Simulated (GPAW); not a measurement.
# The basis that the transmission of a Au chain with a Cr atom bridging one bond needs

How well does a Au chain with a Cr atom bridging one bond conduct at low bias, and how far do basis and functional move the answer?

Main program and level: GPAW 26.7.0; GPAW LCAO, PAW setups; Landauer transmission from Green's functions with principal layers (ASE), zero bias.

## Step 1: The starting structure

The cell holds 11 atoms: 10 Au and 1 Cr. Its edges and angles: a = 9.000 Å, b = 9.000 Å, c = 26.200 Å, α = 90.0°, β = 90.0°, γ = 90.0°. Regions: left lead, 5 atoms (5 Au); channel, 1 atom (1 Cr); right lead, 5 atoms (5 Au). Vacuum lies along a and b. The structure is stacked along c, and the current runs across the ab planes.

## Step 2: Double-zeta polarised basis

The script solves lead and junction separately, takes H and S in the orbital basis, and joins semi-infinite leads through their self-energies; the dzp basis is the working standard.

run.py reads:

```python
import json
import numpy as np
from ase import Atoms
from ase.transport.calculators import TransportCalculator
from gpaw import GPAW, FermiDirac
from gpaw.lcao.tools import get_lcao_hamiltonian
from scipy.linalg import eigh

# The junction with lead layers at both ends, along the third cell vector
device = Atoms(
    ['Au', 'Au', 'Au', 'Au', 'Au', 'Cr', 'Au', 'Au', 'Au', 'Au', 'Au'],
    positions=[
        [4.50000, 4.50000, 1.30000],
        [4.50000, 4.50000, 3.90000],
        [4.50000, 4.50000, 6.50000],
        [4.50000, 4.50000, 9.10000],
        [4.50000, 4.50000, 11.70000],
        [6.47491, 4.50000, 13.10000],
        [4.50000, 4.50000, 14.50000],
        [4.50000, 4.50000, 17.10000],
        [4.50000, 4.50000, 19.70000],
        [4.50000, 4.50000, 22.30000],
        [4.50000, 4.50000, 24.90000]],
    cell=[[9.0, 0.0, 0.0], [0.0, 9.0, 0.0], [0.0, 0.0, 26.2]],
    pbc=True,
    magmoms=[0.0, 0.0, 0.0, 0.0, 0.0, 4.0, 0.0, 0.0, 0.0, 0.0, 0.0])

# One principal layer of the lead: the first 3 atoms of the device
lead = Atoms(
    ['Au', 'Au', 'Au'],
    positions=[
        [4.50000, 4.50000, 1.30000],
        [4.50000, 4.50000, 3.90000],
        [4.50000, 4.50000, 6.50000]],
    cell=[[9.0, 0.0, 0.0], [0.0, 9.0, 0.0], [0.0, 0.0, 7.8]],
    pbc=True,
    magmoms=[0.0, 0.0, 0.0])

settings = dict(mode='lcao', basis='dzp', xc='PBE', h=0.18,
                occupations=FermiDirac(0.1), maxiter=250,
                mixer=dict(beta=0.05, nmaxold=8, weight=100.0),
                convergence=dict(density=0.0001))
energies = np.arange(-2, 2 + 1e-9, 0.05)
eta = 0.0001
n1, n2 = 1, 1
# k and -k transmit alike, so half of the mesh across the current serves
mesh = [(i, j) for i in range(n1) for j in range(n2) if (i, j) <= (-i % n1, -j % n2)]
weights = np.array([1 if (i, j) == (-i % n1, -j % n2) else 2 for i, j in mesh]) / (n1 * n2)


def ground_state(atoms, size, txt):
    atoms.calc = GPAW(kpts={'size': size, 'gamma': True}, symmetry={'tolerance': 1e-3}, txt=txt, **settings)
    atoms.get_potential_energy()
    return atoms.calc.get_fermi_level()


def blocks(atoms, fermi, points, nz, cells):
    """H - E_F S and S between cell 0 and the cells above it, at each point across the current."""
    kz = np.arange(nz) / nz
    calc = atoms.calc.fixed_density(kpts=[(*k, z) for k in points for z in kz], symmetry='off', txt=None)
    H, S = get_lcao_hamiltonian(calc)
    H = (H - fermi * S).reshape(len(H), len(points), nz, *S.shape[1:])
    S = S.reshape(H.shape[1:])
    phases = [np.exp(-2j * np.pi * kz * R) / nz for R in cells]
    return [(np.einsum('skzij,z->ksij', H, p), np.einsum('kzij,z->kij', S, p)) for p in phases]


def pair(a, b):
    return np.block([[a, b], [b.T.conj(), a]])


def count_channels(h, s, cells, nk=240):
    """Half the number of times that the lead's bands cross each energy, unfolded to its shortest repeat."""
    b = len(h) // cells
    bands = []
    for k in (np.arange(nk + 1) + 0.5) / nk:
        hk, sk = h[:b, :b].copy(), s[:b, :b].copy()
        for R in range(1, cells):
            phase, block = np.exp(2j * np.pi * k * R), slice(R * b, (R + 1) * b)
            hk += h[:b, block] * phase + (h[:b, block] * phase).T.conj()
            sk += s[:b, block] * phase + (s[:b, block] * phase).T.conj()
        w, u = eigh(sk)
        x = u[:, w > 1e-5] / w[w > 1e-5]**0.5  # drop near-dependent combinations
        bands.append(np.r_[eigh(x.T.conj() @ hk @ x, eigvals_only=True), [1e9] * (w <= 1e-5).sum()])
    below = np.array(bands)[:, :, None] < energies
    return (below[1:] != below[:-1]).sum((0, 1)) / 2


fermi_lead = ground_state(lead, (1, 1, 15), 'lead.txt')
fermi_device = ground_state(device, (1, 1, 3), 'device.txt')
T, channels, eigen, tail, misfit, shifts = [], [], [], 0.0, 0.0, []
for first in range(0, len(mesh), 459):
    points = [(i / n1, j / n2) for i, j in mesh[first:first + 459]]
    (H0k, S0k), (H1k, S1k), (H2k, _) = blocks(lead, fermi_lead, points, 5, range(3))
    [(Hk, Sk)] = blocks(device, fermi_device, points, 2, [0])
    tail = max(tail, abs(H2k).max())
    for H0, S0, H1, S1, H, S in zip(H0k, S0k, H1k, S1k, Hk, Sk):
        n = len(S0)
        # Shift the lead onto the potential of the device's first layer
        shift = ((H[:, 0, 0] - H0[:, 0, 0]) / S0[0, 0]).real.mean()
        shifts.append(shift)
        misfit = max(misfit, abs(H[:, :n, :n] - H0 - shift * S0).max())
        Tk, Ck, Ek = [], [], []
        for s in range(len(H)):
            t = s % len(H0)  # a lead without moments serves both spins
            h1, s1 = pair(H0[t] + shift * S0, H1[t] + shift * S1), pair(S0, S1)
            leads = dict(h1=h1, s1=s1, energies=energies, eta=eta, eta1=eta, eta2=eta)
            calc = TransportCalculator(h=H[s], s=S, eigenchannels=3, **leads)
            Tk.append(calc.get_transmission())
            Ek.append(np.sort(calc.eigenchannels_ne, axis=0)[::-1])
            Ck.append(count_channels(h1, s1, 6))
        T.append(Tk)
        channels.append(Ck)
        eigen.append(Ek)
T, channels = np.array(T), np.array(channels)
mean, open_channels = np.einsum('kse,k->se', T, weights), np.einsum('kse,k->se', channels, weights)

print(f'basis functions: device {len(S)}, principal layer {n}')
print(f'Fermi level: lead {fermi_lead:.4f} eV, device {fermi_device:.4f} eV; lead shifted by {np.mean(shifts):.4f} eV')
print(f'largest coupling past the next layer {tail:.2e} eV, largest misfit of the first layer {misfit:.3f} eV')
print('  E-E_F (eV)   ' + 'T up        T down      channels up  channels down')
for e, t, c in zip(energies, mean.T, open_channels.T):
    print(f'{e:10.3f}  ', *[f'{x:11.4e}' for x in t], *[f'{x:9.4f}' for x in c])

kT = 8.617333e-5 * 500
fine = np.linspace(energies[0], energies[-1], 4001)
both = np.exp(np.interp(fine, energies, np.log(np.maximum(mean.sum(0) * 2 / len(mean), 1e-30))))
fermi = lambda mu: 1 / (1 + np.exp(np.clip((fine - mu) / kT, -200, 200)))
slope = fermi(0) * (1 - fermi(0)) / kT
G = np.trapezoid(both * slope, fine) / 2
seebeck = -np.trapezoid(both * slope * fine, fine) / (2 * G * 500) * 1e6
print(f'conductance at 500 K: {G:.5g} G0 a cell; thermopower {seebeck:.4g} uV/K')
bias = [0.1, 0.2, 0.5, 1.0, 1.5, 2.0]
current = [38.74 * np.trapezoid(both * (fermi(V / 2) - fermi(-V / 2)), fine) for V in bias]
for V, I in zip(bias, current):
    print(f'current from the zero-bias T(E) at {V} V: {I:.5g} uA')
zero = abs(energies).argmin()
json.dump(dict(energies=energies.tolist(), T=mean.tolist(), channels=open_channels.tolist(), G=G, seebeck=seebeck,
               bias=bias, current=current, tail=tail, misfit=misfit, shift=np.mean(shifts), n_device=len(S), n_lead=n,
               fermi=[fermi_lead, fermi_device], energy=device.get_potential_energy(),
               moments=device.get_magnetic_moments().tolist(), mesh=mesh, weights=weights.tolist(),
               T_k=T[:, :, zero].tolist(), eigen=np.array(eigen[0]).tolist()), open('result.json', 'w'))
```

On the command line:

```
$ OMP_NUM_THREADS=1 OPENBLAS_NUM_THREADS=1 python run.py
```

Output:

```text
basis functions: device 165, principal layer 45
Fermi level: lead -4.6465 eV, device -4.0261 eV; lead shifted by -0.0115 eV
largest coupling past the next layer 2.46e-07 eV, largest misfit of the first layer 0.089 eV
  E-E_F (eV)   T up        T down      [channel counts left out]
    -2.000    7.6855e-01  5.7530e-01
    -1.950    9.3876e-01  6.1234e-01
    -1.900    1.1125e+00  7.5484e-01
    -1.850    1.2351e+00  9.1622e-01
    -1.800    1.3088e+00  1.0454e+00
    -1.750    1.3483e+00  1.1341e+00
    -1.700    1.3657e+00  1.1899e+00
    -1.650    1.3690e+00  1.2226e+00
    -1.600    1.3634e+00  1.2397e+00
    -1.550    1.3523e+00  1.2467e+00
    -1.500    1.3382e+00  1.2472e+00
    -1.450    1.3228e+00  1.2441e+00
    -1.400    1.3075e+00  1.2391e+00
    -1.350    1.2933e+00  1.2337e+00
    -1.300    1.2809e+00  1.2283e+00
    -1.250    1.2757e+00  1.2245e+00
[...]
1.650    9.1512e-01  9.7642e-01
     1.700    9.1932e-01  9.3287e-01
     1.750    9.2293e-01  7.6325e-01
     1.800    9.2604e-01  1.2178e-01
     1.850    9.2872e-01  3.2596e-01
     1.900    9.3106e-01  6.9228e-01
     1.950    9.3308e-01  8.1482e-01
     2.000    9.3483e-01  8.6428e-01
conductance at 500 K: 0.6624 G0 a cell; thermopower 1.064 uV/K
current from the zero-bias T(E) at 0.1 V: 5.2252 uA
current from the zero-bias T(E) at 0.2 V: 10.918 uA
current from the zero-bias T(E) at 0.5 V: 31.121 uA
current from the zero-bias T(E) at 1.0 V: 67.115 uA
current from the zero-bias T(E) at 1.5 V: 103.2 uA
current from the zero-bias T(E) at 2.0 V: 137.77 uA
```

The job ended after 73 s (1 thread of Intel Xeon 6975P-C (Granite Rapids), shared host; peak memory 1.6 GiB).

This step gave:

| Property | Result |
| --- | --- |
| conductance | 0.6624 G₀ |
| largest coupling past the next principal layer | 2.46e-7 eV |
| largest misfit of the first principal layer | 0.08899 eV |
| shift that aligns the lead | -0.01152 eV |
| basis functions of the junction | 165 |
| basis functions of a principal layer | 45 |
| transmission at the Fermi level, spin up | 0.01043 |
| transmission at the Fermi level, spin down | 0.9923 |

Each spin. Table of transmission, zone mean by energy, zero at the Fermi level:

| energy (eV) | T, spin up | T, spin down |
| --- | --- | --- |
| -2.00 | 0.769 | 0.575 |
| -1.90 | 1.11 | 0.755 |
| -1.80 | 1.31 | 1.05 |
| -1.70 | 1.37 | 1.19 |
| -1.65 | 1.37 | 1.22 |
| -1.55 | 1.35 | 1.25 |
| -1.45 | 1.32 | 1.24 |
| -1.35 | 1.29 | 1.23 |
| -1.25 | 1.28 | 1.22 |
| -1.15 | 1.23 | 1.09 |
| -1.05 | 1.25 | 1.09 |
| -0.90 | 1.28 | 1.06 |
| -0.80 | 1.25 | 1.05 |
| -0.70 | 0.815 | 1.05 |
| -0.65 | 1.49 | 1.05 |
| -0.60 | 1.45 | 1.04 |
| -0.50 | 0.767 | 1.04 |
| -0.40 | 0.795 | 1.03 |
| -0.25 | 0.944 | 1.03 |
| -0.15 | 0.848 | 1.01 |
| -0.05 | 0.235 | 0.993 |
| 0.00 | 0.0104 | 0.992 |
| 0.05 | 0.326 | 0.992 |
| 0.15 | 0.749 | 0.991 |
| 0.25 | 0.856 | 0.991 |
| 0.35 | 0.878 | 0.991 |
| 0.40 | 0.873 | 0.991 |
| 0.50 | 0.828 | 0.992 |
| 0.60 | 0.700 | 0.993 |
| 0.70 | 0.385 | 0.994 |
| 0.80 | 0.00623 | 0.994 |
| 0.90 | 0.242 | 0.996 |
| 1.05 | 0.656 | 0.997 |
| 1.15 | 0.770 | 0.998 |
| 1.25 | 0.831 | 0.999 |
| 1.35 | 0.867 | 0.999 |
| 1.45 | 0.889 | 0.999 |
| 1.55 | 0.904 | 0.996 |
| 1.70 | 0.919 | 0.933 |
| 1.80 | 0.926 | 0.122 |
| 1.90 | 0.931 | 0.692 |
| 2.00 | 0.935 | 0.864 |

Not self-consistent under bias; the bias window is split evenly. Current through one cell, from the zero-bias transmission against bias:

| bias (V) | current through one cell, from the zero-bias transmission (μA) |
| --- | --- |
| 0.100 | 5.23 |
| 0.200 | 10.9 |
| 0.500 | 31.1 |
| 1.000 | 67.1 |
| 1.500 | 103 |
| 2.000 | 138 |

Table of transmission of the three most open eigenchannels by energy, zero at the Fermi level:

| energy (eV) | channel 1 up | channel 2 up | channel 3 up | channel 1 down | channel 2 down | channel 3 down |
| --- | --- | --- | --- | --- | --- | --- |
| -2.000 | 0.348 | 0.326 | 0.0948 | 0.343 | 0.232 | 9.8e-5 |
| -1.800 | 0.743 | 0.333 | 0.234 | 0.557 | 0.311 | 0.177 |
| -1.600 | 0.902 | 0.290 | 0.171 | 0.846 | 0.260 | 0.134 |
| -1.400 | 0.954 | 0.233 | 0.121 | 0.944 | 0.199 | 0.0961 |
| -1.200 | 0.998 | 0.181 | 0.0987 | 0.991 | 0.143 | 0.0719 |
| -1.000 | 0.987 | 0.150 | 0.117 | 0.913 | 0.100 | 0.0520 |
| -0.800 | 0.936 | 0.163 | 0.151 | 0.942 | 0.0687 | 0.0371 |
| -0.600 | 0.636 | 0.459 | 0.346 | 0.972 | 0.0450 | 0.0257 |
| -0.400 | 0.763 | 0.0313 | 3.3e-4 | 0.985 | 0.0284 | 0.0169 |
| -0.200 | 0.846 | 0.0389 | 0.00324 | 0.997 | 0.0159 | 0.00843 |
| 0.000 | 0.0104 | 1.3e-8 | 0 | 0.992 | 2.5e-12 | 2.2e-12 |
| 0.200 | 0.820 | 0 | 0 | 0.991 | 0 | 0 |
| 0.400 | 0.873 | 0 | 0 | 0.991 | 0 | 0 |
| 0.600 | 0.700 | 0 | 0 | 0.993 | 0 | 0 |
| 0.800 | 0.00623 | 0 | 0 | 0.994 | 0 | 0 |
| 1.000 | 0.560 | 0 | 0 | 0.996 | 0 | 0 |
| 1.200 | 0.805 | 0 | 0 | 0.998 | 0 | 0 |
| 1.400 | 0.879 | 0 | 0 | 0.999 | 0 | 0 |
| 1.600 | 0.910 | 0 | 0 | 0.991 | 0 | 0 |
| 1.800 | 0.926 | 0 | 0 | 0.122 | 0 | 0 |
| 2.000 | 0.935 | 0 | 0 | 0.864 | 0 | 0 |

Site moment by atom:

| atom | site moment (μB) |
| --- | --- |
| Au1 | -0.01 |
| Au2 | -0.01 |
| Au3 | -0.02 |
| Au4 | -0.02 |
| Au5 | 0.03 |
| Cr6 | 3.71 |
| Au7 | 0.03 |
| Au8 | -0.02 |
| Au9 | -0.02 |
| Au10 | -0.01 |
| Au11 | -0.01 |

Couplings past the next layer reach 2.5e-7 eV, small enough to drop; the matrix elements of the cell's first layer differ from the bulk lead's by up to 0.089 eV. That layer keeps its own values in the calculation, and only beyond it is the lead taken as perfect. The Fermi levels of lead and junction count from different zeros of potential, one for each periodic cell; with both set to zero, the small remaining shift is what aligns them. Without spin-orbit coupling, which is large for these atoms, channel counts and T are those of the scalar-relativistic bands. By hand: G = 0.6624 × 77.48 μS = 51.3 μS, a resistance of 19.5 kΩ; at 0.1 V a linear junction would pass 5.13 μA, and the integral over the bias window gives 5.23 μA.

## Step 3: GPAW, szp: basis = "szp(dzp)"

The second zeta is dropped, the polarisation orbitals stay.

Changes to run.py since step 2:

```diff
@@ -38,3 +38,3 @@
 
-settings = dict(mode='lcao', basis='dzp', xc='PBE', h=0.18,
+settings = dict(mode='lcao', basis='szp(dzp)', xc='PBE', h=0.18,
                 occupations=FermiDirac(0.1), maxiter=250,
```

Output:

```text
basis functions: device 99, principal layer 27
Fermi level: lead -4.4848 eV, device -3.8522 eV; lead shifted by -0.0225 eV
largest coupling past the next layer 2.47e-07 eV, largest misfit of the first layer 0.103 eV
  E-E_F (eV)   T up        T down      [channel counts left out]
    -2.000    5.5034e-01  4.1533e-01
    -1.950    7.7164e-01  4.6890e-01
    -1.900    1.0136e+00  6.8335e-01
    -1.850    1.1743e+00  9.0584e-01
    -1.800    1.2660e+00  1.0637e+00
    -1.750    1.3159e+00  1.1609e+00
    -1.700    1.3414e+00  1.2173e+00
    -1.650    1.3523e+00  1.2482e+00
    -1.600    1.3541e+00  1.2633e+00
    -1.550    1.3500e+00  1.2682e+00
    -1.500    1.3424e+00  1.2667e+00
    -1.450    1.3326e+00  1.2608e+00
    -1.400    1.3218e+00  1.2518e+00
    -1.350    1.3106e+00  1.2399e+00
    -1.300    1.2987e+00  1.2236e+00
    -1.250    1.2824e+00  1.1936e+00
[...]
1.650    8.1887e-01  9.9893e-01
     1.700    8.2592e-01  9.9425e-01
     1.750    8.3203e-01  9.7697e-01
     1.800    8.3734e-01  9.1992e-01
     1.850    8.4199e-01  7.2396e-01
     1.900    8.4606e-01  1.9906e-01
     1.950    8.4963e-01  6.3847e-02
     2.000    8.5277e-01  3.8812e-01
conductance at 500 K: 0.71406 G0 a cell; thermopower -4.508 uV/K
current from the zero-bias T(E) at 0.1 V: 5.6226 uA
current from the zero-bias T(E) at 0.2 V: 11.701 uA
current from the zero-bias T(E) at 0.5 V: 32.794 uA
current from the zero-bias T(E) at 1.0 V: 69.226 uA
current from the zero-bias T(E) at 1.5 V: 104.39 uA
current from the zero-bias T(E) at 2.0 V: 139.29 uA
```

Elapsed: 64 s, on 1 thread; peak memory 1.6 GiB.

Numbers from this step:

```yaml
conductance: 0.7141 G₀
largest_coupling_past_the_next_principal_layer: 2.47e-7 eV
largest_misfit_of_the_first_principal_layer: 0.1035 eV
shift_that_aligns_the_lead: -0.02249 eV
basis_functions_of_the_junction: 99
basis_functions_of_a_principal_layer: 27
transmission_at_the_fermi_level_spin_up: 0.1974
transmission_at_the_fermi_level_spin_down: 0.9762
```

Each spin. The transmission, zone mean by energy, zero at the Fermi level:

| energy (eV) | T, spin up | T, spin down |
| --- | --- | --- |
| -2.00 | 0.550 | 0.415 |
| -1.85 | 1.17 | 0.906 |
| -1.70 | 1.34 | 1.22 |
| -1.60 | 1.35 | 1.26 |
| -1.45 | 1.33 | 1.26 |
| -1.30 | 1.30 | 1.22 |
| -1.15 | 1.30 | 1.15 |
| -1.05 | 1.34 | 1.12 |
| -0.90 | 1.41 | 1.09 |
| -0.85 | 1.42 | 1.08 |
| -0.75 | 1.19 | 1.10 |
| -0.60 | 0.818 | 1.07 |
| -0.50 | 0.754 | 1.07 |
| -0.35 | 0.848 | 1.06 |
| -0.25 | 0.975 | 1.07 |
| -0.20 | 0.908 | 1.06 |
| -0.05 | 0.0948 | 0.978 |
| 0.00 | 0.197 | 0.976 |
| 0.05 | 0.593 | 0.975 |
| 0.20 | 0.890 | 0.973 |
| 0.30 | 0.913 | 0.974 |
| 0.35 | 0.910 | 0.974 |
| 0.50 | 0.847 | 0.975 |
| 0.60 | 0.714 | 0.976 |
| 0.75 | 0.210 | 0.978 |
| 0.90 | 0.0877 | 0.980 |
| 1.05 | 0.457 | 0.983 |
| 1.15 | 0.602 | 0.985 |
| 1.30 | 0.717 | 0.989 |
| 1.45 | 0.777 | 0.994 |
| 1.60 | 0.811 | 0.999 |
| 1.70 | 0.826 | 0.994 |
| 1.85 | 0.842 | 0.724 |
| 2.00 | 0.853 | 0.388 |

Not self-consistent under bias; the bias window is split evenly. Table of current through one cell, from the zero-bias transmission by bias:

| bias (V) | current through one cell, from the zero-bias transmission (μA) |
| --- | --- |
| 0.100 | 5.62 |
| 0.200 | 11.7 |
| 0.500 | 32.8 |
| 1.000 | 69.2 |
| 1.500 | 104 |
| 2.000 | 139 |

Transmission of the three most open eigenchannels against energy, zero at the Fermi level:

| energy (eV) | channel 1 up | channel 2 up | channel 3 up | channel 1 down | channel 2 down | channel 3 down |
| --- | --- | --- | --- | --- | --- | --- |
| -2.00 | 0.252 | 0.237 | 0.0610 | 0.252 | 0.161 | 0.00268 |
| -1.85 | 0.732 | 0.252 | 0.190 | 0.529 | 0.237 | 0.139 |
| -1.70 | 0.927 | 0.247 | 0.167 | 0.873 | 0.220 | 0.125 |
| -1.50 | 0.983 | 0.225 | 0.134 | 0.980 | 0.186 | 0.101 |
| -1.35 | 0.996 | 0.204 | 0.111 | 0.999 | 0.157 | 0.0837 |
| -1.20 | 0.994 | 0.189 | 0.102 | 0.954 | 0.131 | 0.0687 |
| -1.05 | 0.997 | 0.192 | 0.136 | 0.945 | 0.110 | 0.0619 |
| -0.90 | 0.987 | 0.220 | 0.179 | 0.931 | 0.0941 | 0.0559 |
| -0.70 | 0.645 | 0.360 | 0.126 | 0.950 | 0.0763 | 0.0444 |
| -0.55 | 0.628 | 0.0939 | 0.0136 | 0.968 | 0.0643 | 0.0374 |
| -0.40 | 0.761 | 0.0564 | 0.00400 | 0.980 | 0.0539 | 0.0306 |
| -0.25 | 0.882 | 0.0803 | 0.0124 | 0.997 | 0.0477 | 0.0233 |
| -0.10 | 0.842 | 0.00279 | 0.00111 | 0.981 | 8.3e-4 | 2.1e-4 |
| 0.00 | 0.197 | 3.1e-9 | 9.0e-12 | 0.976 | 1.7e-11 | 1.0e-11 |
| 0.10 | 0.774 | 9.2e-12 | 0 | 0.974 | 0 | 0 |
| 0.25 | 0.907 | 0 | 0 | 0.973 | 0 | 0 |
| 0.40 | 0.900 | 0 | 0 | 0.974 | 0 | 0 |
| 0.55 | 0.795 | 0 | 0 | 0.975 | 0 | 0 |
| 0.70 | 0.417 | 0 | 0 | 0.977 | 0 | 0 |
| 0.90 | 0.0877 | 0 | 0 | 0.980 | 0 | 0 |
| 1.05 | 0.457 | 0 | 0 | 0.983 | 0 | 0 |
| 1.20 | 0.650 | 0 | 0 | 0.986 | 0 | 0 |
| 1.35 | 0.741 | 0 | 0 | 0.990 | 0 | 0 |
| 1.50 | 0.790 | 0 | 0 | 0.996 | 0 | 0 |
| 1.70 | 0.826 | 0 | 0 | 0.994 | 0 | 0 |
| 1.85 | 0.842 | 0 | 0 | 0.724 | 0 | 0 |
| 2.00 | 0.853 | 0 | 0 | 0.388 | 0 | 0 |

The conductance, 0.714 G₀, lies 7.8 % above that of the dzp run.

## Step 4: GPAW, sz: basis = "sz(dzp)"

One function for each valence shell of the setup, as for a first survey of a large system.

Changes to run.py since step 3:

```diff
@@ -38,3 +38,3 @@
 
-settings = dict(mode='lcao', basis='szp(dzp)', xc='PBE', h=0.18,
+settings = dict(mode='lcao', basis='sz(dzp)', xc='PBE', h=0.18,
                 occupations=FermiDirac(0.1), maxiter=250,
```

Output:

```text
basis functions: device 66, principal layer 18
Fermi level: lead -4.4266 eV, device -3.7939 eV; lead shifted by -0.0201 eV
largest coupling past the next layer 2.47e-07 eV, largest misfit of the first layer 0.102 eV
  E-E_F (eV)   T up        T down      [channel counts left out]
    -2.000    8.6302e-01  5.0674e-01
    -1.950    1.0918e+00  7.8614e-01
    -1.900    1.2178e+00  1.0013e+00
[...]
1.950    7.1373e-01  1.4407e-01
     2.000    7.1857e-01  3.0616e-01
conductance at 500 K: 0.70387 G0 a cell; thermopower -6.59 uV/K
current from the zero-bias T(E) at 0.1 V: 5.5323 uA
current from the zero-bias T(E) at 0.2 V: 11.473 uA
current from the zero-bias T(E) at 0.5 V: 31.989 uA
current from the zero-bias T(E) at 1.0 V: 67.562 uA
current from the zero-bias T(E) at 1.5 V: 102.87 uA
current from the zero-bias T(E) at 2.0 V: 138.15 uA
```

Run time: 54 s. Hardware: 1 thread; peak memory 1.5 GiB.

This step gave:

```
conductance                                 : 0.7039 G₀
largest misfit of the first principal layer : 0.1020 eV
shift that aligns the lead                  : -0.02009 eV
basis functions of the junction             : 66
basis functions of a principal layer        : 18
transmission at the Fermi level, spin up    : 0.2667
transmission at the Fermi level, spin down  : 0.9671
```

The conductance, 0.704 G₀, lies 6.3 % above that of the dzp run.

(Part 1 of 2 ends here.)

[Logs are printed without paths, hosts, clocks, repeated set-up lines and the standing remarks that a program may print on its own settings, such as how far it seeks lower states.]

[Hosts, paths, dates, database ids (printed as entryN), source tags and the programs' standing remarks are cut or masked in the printed files.]
